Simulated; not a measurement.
**Random fluorite-type alloy of CaF2 and CdF2: relax, then compare functionals**

The script relaxes the structure on one functional and then asks how far other functionals disagree on that geometry.

Program: an electronic-structure code. Level of theory: Kohn-Sham DFT, PBE, PAW set soft_1, plane waves; other functionals as single points. Results are calculated unless marked as measured.

## (1) Starting point

The cell holds 96 atoms: 28 Ca, 64 F and 4 Cd. Its edges and angles: a = 10.908 Å, b = 10.908 Å, c = 10.908 Å, α = 90.0°, β = 90.0°, γ = 90.0°. Fluorite-type CaF2, 2 x 2 x 2 conventional cells, 4 of 32 Ca sites given to Cd at random (x = 0.125), lattice by Vegard's rule (a = 5.454 A); every coordinate displaced by a Gaussian of 0.09 A.

## (2) Running it

ASE makes the structure inside the script; the seeds are typed, so the same atoms come back each time. The cell is 10.9 Å or more across in its periodic directions, and the Γ point alone is taken as a first sampling. Occupations are fixed because a gap is expected. The PAW files are read from a folder beside the script (unnamed code's set soft_1), and the density starts from superposed atoms. These files were made with PBE and serve the other functionals as an approximation. No cutoff is typed, so the potentials' recommended one is used (420 eV, 500 eV under r2SCAN). Relaxations have a force tolerance of 0.05 eV/Å and at most 150 steps, with the cell free. Other functionals then run as single points, where residual forces and pressure hint at how far their own minimum lies, scaled by the stiffness.

Contents of workflow.py:

```python
import time
import warnings
import numpy as np
from ase.build import bulk
from ase.neighborlist import neighbor_list
import dft as az

warnings.simplefilter("ignore", az.DeckWarning)
u = bulk('CaF2', 'fluorite', a=5.4539, cubic=True)
atoms = u.repeat([2, 2, 2])
rng = np.random.default_rng(10127)
sites = rng.permutation([a.index for a in atoms if a.symbol == 'Ca'])
new = ['Cd'] * 4
for k, e in zip(sites, new): atoms[k].symbol = e
atoms.rattle(0.09, seed=10127)
atoms.wrap()
bond_cut = {('F', 'Ca'): 3.08, ('F', 'Cd'): 2.67}  # longest bond (A)
print(f"{len(atoms)} atoms ({atoms.get_chemical_formula()}), volume {atoms.get_volume():.1f} A^3")

def setup(atoms):
    return (
        az.Crystal.from_ase(atoms)
        .calculation()
        .functional("pbe")
        .pseudopotentials("paw", paw={"folder": "./paw"}, xc_functional="pbe")
        .kpoints(1, 1, 1)
        .occupations("fixed")
    )

def relaxed(atoms):
    steps = []
    calc = setup(atoms).relax(force_tolerance=0.05, max_steps=150, cell=True).forces()
    keep = lambda event: steps.append(event["data"]) if event["event"] == "relax_step" and event["data"].get("accepted", True) else None
    try:
        az.Session.from_yaml(calc.to_yaml()).plan(threads=4).execute(on_event=keep)
    except az.NonConvergedError as error:
        print("relaxation stopped at the step limit:", str(error).split(". ")[0])
    final = atoms.copy()
    final.set_cell(steps[-1].get("cell_ang", atoms.cell))
    final.positions = steps[-1]["positions_ang"]
    print(f"{len(steps)} steps, energy change {steps[-1]['lagrangian_ev'] - steps[0]['lagrangian_ev']:+.3f} eV, largest force component {steps[-1]['allowed_force_max_ev_ang']:.3f} eV/A", flush=True)
    return final

def gap_of(report):
    e = np.concatenate(report["eigenvalues_ev"]); f = np.concatenate(report["occupations"])
    f = f / f.max()  # a half-filled level counts on both sides, so the gap is then zero
    return e[f > 0.3].max(), e[f < 0.7].min()

free = atoms.copy()
free.set_constraint()
before = setup(free).forces().band_table().stress().run(threads=4).report
start = time.time()
final = relaxed(atoms)
final.set_constraint()
print(f"relaxation took {time.time() - start:.0f} s; cell now", final.cell.cellpar().round(3))
after = setup(final).forces().band_table().stress().run(threads=4).report
print("              F (eV/atom)  largest force  gap (eV)  P (GPa)")
for name, r in (("as built", before), ("relaxed", after)):
    homo, lumo = gap_of(r)
    print(f"{name:12s} {r['free_energy_ev'] / len(atoms):12.5f} {np.linalg.norm(r['forces_ev_ang'], axis=1).max():14.3f} {max(lumo - homo, 0):9.3f} {np.trace(r['stress_gpa']) / 3:8.2f}")

def bonds(a):
    i, j, d = neighbor_list("ijd", a, bond_cut)
    pair = np.array(["-".join(sorted(p)) for p in zip(np.array(a.symbols)[i], np.array(a.symbols)[j])])
    return {str(p): (int((pair == p).sum() // 2), round(float(d[pair == p].mean()), 3), round(float(d[pair == p].std()), 3)) for p in sorted(set(pair))}

print("bonds as built (count, mean, spread):", bonds(atoms))
print("bonds relaxed:                       ", bonds(final))
print("other functionals on the relaxed geometry")
print("    functional  rms force (eV/A)  gap (eV)  P (GPa)  time (s)")
for xc, vdw in [("r2scan", None), ("r2scan", "d4"), ("revpbe", "d3bj"), ("hse06", None)]:
    start = time.time()
    try:
        r = setup(final).functional(xc, dispersion=vdw or 'none').forces().band_table().stress().run(threads=4).report
    except az.DftError as error:
        print(xc, 'failed:', str(error)[:110])
        continue
    homo, lumo = gap_of(r)
    print(f"{xc + ('+' + vdw if vdw else ''):>14s} {np.sqrt(np.mean(np.square(r['forces_ev_ang']))):17.3f} {max(lumo - homo, 0):9.3f} {np.trace(r['stress_gpa']) / 3:8.2f} {time.time() - start:9.1f}", flush=True)
```

The run is started by

```sh
> python workflow.py
```

The log of the run:

```text
96 atoms (Ca28Cd4F64), volume 1297.8 A^3
7 steps, energy change -7.892 eV, largest force component 0.002 eV/A
relaxation took 97 s; cell now [11.017 11.017 11.017 90.009 89.99  90.012]
              F (eV/atom)  largest force  gap (eV)  P (GPa)
as built      -1414.54027          3.989     4.526     5.19
relaxed       -1414.62248          0.002     5.473     0.01
bonds as built (count, mean, spread): {'Ca-F': (224, 2.364, 0.132), 'Cd-F': (32, 2.394, 0.108)}
bonds relaxed:                        {'Ca-F': (224, 2.385, 0.001), 'Cd-F': (32, 2.384, 0.002)}
other functionals on the relaxed geometry
    functional  rms force (eV/A)  gap (eV)  P (GPa)  time (s)
        r2scan             0.022     6.177    -3.38      50.8
     r2scan+d4             0.022     6.177    -3.87      51.5
   revpbe+d3bj             0.004     5.631    -0.22      24.1
         hse06             0.020     7.602    -2.03     455.8
```

The job ended after 12 min (4 threads of Arm Neoverse V2, shared host; peak memory 5 GiB).

## (3) Looking at the results

| cell as run | before | after | change |
| --- | --- | --- | --- |
| a (Å) | 10.908 | 11.017 | +1.0 % |
| b (Å) | 10.908 | 11.017 | +1.0 % |
| c (Å) | 10.908 | 11.017 | +1.0 % |
| β (°) | 90.00 | 89.99 | -0.0 % |
| γ (°) | 90.00 | 90.01 | +0.0 % |
| volume (Å³/atom) | 13.52 | 13.93 | +3.0 % |

The atoms that moved most (Å, as changes of fractional coordinates times the final cell):

| atom | dx | dy | dz | length |
| --- | --- | --- | --- | --- |
| F87 | -0.207 | 0.220 | -0.072 | 0.310 |
| F36 | 0.107 | -0.268 | 0.064 | 0.295 |
| F62 | 0.097 | 0.223 | -0.140 | 0.280 |
| F51 | 0.038 | -0.263 | 0.067 | 0.274 |
| F74 | -0.011 | 0.165 | -0.214 | 0.270 |
| F6 | 0.110 | -0.007 | -0.243 | 0.267 |
| F77 | -0.185 | -0.109 | -0.111 | 0.242 |
| Ca88 | 0.095 | -0.197 | -0.069 | 0.230 |

These labels count atoms from 1, where the script counts from 0.

## (4) What came out

```json
{"energy gained by relaxing": "82.2 meV/atom", "largest force": "4.0 → 0.0020 eV/Å", "gap on the mesh": "4.53 → 5.47 eV", "pressure": "5.19 → 0.01 GPa", "residual force on the relaxed geometry": "0.0036 eV/Å (revpbe+D3(BJ)) to 0.022 eV/Å (r2SCAN)", "gap under the other functionals": "5.63 eV (revpbe+D3(BJ)) to 7.60 eV (HSE06)", "pressure under the other functionals": "-3.9 GPa (r2SCAN+D4) to -0.2 GPa (revpbe+D3(BJ)), against 0.0 GPa for the relaxing one"}
```

In words: Relaxing lowers the energy by 82.2 meV/atom over 7 accepted steps, the start counted, which includes undoing the random displacements of the start. The cell grew by 3.0 % in volume. Mean bond lengths within the typed cutoffs (spread in brackets): Ca-F 2.364 (0.132) → 2.385 (0.001) Å; Cd-F 2.394 (0.108) → 2.384 (0.002) Å. Relaxing widens the gap by 0.95 eV. On that geometry r2SCAN leaves the largest residual forces, 0.022 eV/Å r.m.s. against 5.2e-4 for the functional that relaxed it. The other functionals move the gap by up to 2.1 eV, against 0.95 eV for the relaxation. Part of the relaxation's effect on the gap and on the spread of bonds only undoes the random displacements. Unless the band edges fold onto the sampled k-points, the gap at this level is narrower than the printed one, by up to an eV in wide bands, and a small gap may close. Local and semilocal functionals put gaps too low. The files' partial waves and projectors were made with PBE, which enters the differences between functionals, as does r2SCAN's higher cutoff. The hybrid runs on one k-point, and its convergence with cell size wasn't tested, so its results are rough. The k-sampling is coarse for a crystal this narrow and wasn't tested: pressures can be off by a GPa or more, gaps can be off by tenths of an eV or more and small forces by their own size; differences on the same mesh are the more reliable part, a hybrid's apart. The cell was relaxed on a coarse mesh, which biases the volume. Notices that the program raised in these runs, those on memory apart (the script silences some of them): stress exchange threshold loose and stress SCF threshold loose.

[Logs are printed without paths, hosts, clocks, repeated set-up lines and the standing remarks that a program may print on its own settings, such as how far it seeks lower states.]

[Hosts, paths, dates, database ids (printed as entryN), source tags and the programs' standing remarks are cut or masked in the printed files.]

[Scripts of this kind were picked in part by their result: those with far moves, changed bonds, near-zero gaps or large misses at database cells are mostly left out.]
